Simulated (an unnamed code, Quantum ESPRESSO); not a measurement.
Computed results, one entry a study.

```
! title: Complex bands of LiBr, rock salt type, lattice constant set to 5.589 Å
! method: plane-wave DFT, LDA, GBRV ultrasoft pseudopotentials (and 2 further levels or steps)
! program: Quantum ESPRESSO 7.5 and the unnamed code
! settings of one run: cutoff 40 Ry, fixed occupations, nbnd 14, SCF threshold 1.00e-9 Ry, gbrv-lda-1.5 potentials, 6×6×6 k-mesh, mpi ranks 2, pools 2, omp threads 1
! notes: The structure was built from a prototype and need not be the compound’s stable phase. A semilocal gap is too small, often by a third to a half and by more in narrow-gap crystals, so real barriers decay faster. Spin-orbit coupling is left out; depending on the atoms that carry the levels of interest, it can split and shift them by tens to hundreds of meV.
! gap on the SCF mesh: 4.44 eV
! smallest κ at mid-gap among the four k points, at the zone centre: 0.341 Å⁻¹
! peak of the smallest κ in the stop band at the zone centre: 0.342 Å⁻¹
! peak of the smallest κ in the stop band at (1/2, 0): 0.376 Å⁻¹
! peak of the smallest κ in the stop band at (1/2, 1/2): 0.519 Å⁻¹
! peak of the smallest κ in the stop band at (1/4, 0): 0.427 Å⁻¹
! energy of the peak at the zone centre, over the highest filled level: 1.92 eV
! peak at the zone centre by the unnamed code: 0.343 Å⁻¹
CELL_PARAMETERS angstrom
3.95202 0.00000 0.00000
0.00000 3.95202 0.00000
0.00000 0.00000 5.58900
ATOMIC_POSITIONS crystal
Li 0.00000 0.00000 0.00000
Br 0.50000 0.50000 0.00000
Li 0.50000 0.50000 0.50000
Br 0.00000 0.00000 0.50000
```

```
! title: Evanescent states of MgSe, rock salt type, lattice constant set to 5.535 Å
! method: plane-wave DFT, LDA, GBRV ultrasoft pseudopotentials (and 2 further levels or steps)
! program: Quantum ESPRESSO 7.5 and the unnamed code
! settings of one run: cutoff 40 Ry, fixed occupations, nbnd 20, SCF threshold 1.00e-9 Ry, gbrv-lda-1.5 potentials, 6×6×6 k-mesh, mpi ranks 2, pools 2, omp threads 1
! notes: The structure was built from a prototype and need not be the compound’s stable phase. A semilocal gap is too small, often by a third to a half and by more in narrow-gap crystals, so real barriers decay faster. Spin-orbit coupling is left out; depending on the atoms that carry the levels of interest, it can split and shift them by tens to hundreds of meV.
! gap on the SCF mesh: 1.58 eV
! smallest κ at mid-gap among the four k points, at the zone centre: 0.131 Å⁻¹
! peak of the smallest κ in the stop band at the zone centre: 0.135 Å⁻¹
! peak of the smallest κ in the stop band at (1/2, 0): 0.275 Å⁻¹
! peak of the smallest κ in the stop band at (1/2, 1/2): 0.251 Å⁻¹
! peak of the smallest κ in the stop band at (1/4, 0): 0.294 Å⁻¹
! energy of the peak at the zone centre, over the highest filled level: 0.96 eV
! peak at the zone centre by the unnamed code: 0.135 Å⁻¹
CELL_PARAMETERS angstrom
3.91384 0.00000 0.00000
0.00000 3.91384 0.00000
0.00000 0.00000 5.53500
ATOMIC_POSITIONS crystal
Mg 0.00000 0.00000 0.00000
Se 0.50000 0.50000 0.00000
Mg 0.50000 0.50000 0.50000
Se 0.00000 0.00000 0.50000
```

Measured cost of this study's runs, whether or not they are used above (LDA, 4 atoms), on shared hosts:

| program | run | formula | k-mesh | cutoff | hardware | wall time |
| --- | --- | --- | --- | --- | --- | --- |
| unnamed code | SCF and transmission | MgSe | 6×6×6 | 420 eV | 2 threads of Intel Xeon Platinum 8488C (Sapphire Rapids) | 25 s |
| unnamed code | SCF and transmission | LiBr | 6×6×6 | 420 eV | 2 threads of Intel Xeon Platinum 8488C (Sapphire Rapids) | 19 s |

Each time is that of one step. Some steps read the files of earlier runs, which need not all be listed here.

[Logs are printed without paths, hosts, clocks, repeated set-up lines and the standing remarks that a program may print on its own settings, such as how far it seeks lower states.]

[Hosts, paths, dates, database ids (printed as entryN), source tags and the programs' standing remarks are cut or masked in the printed files.]

[Maps of the electrostatic potential energy from the unnamed code leave out the sawtooth potential of an applied field or a dipole correction, so their vacuum need not be flat; planar profiles and work functions include it.]
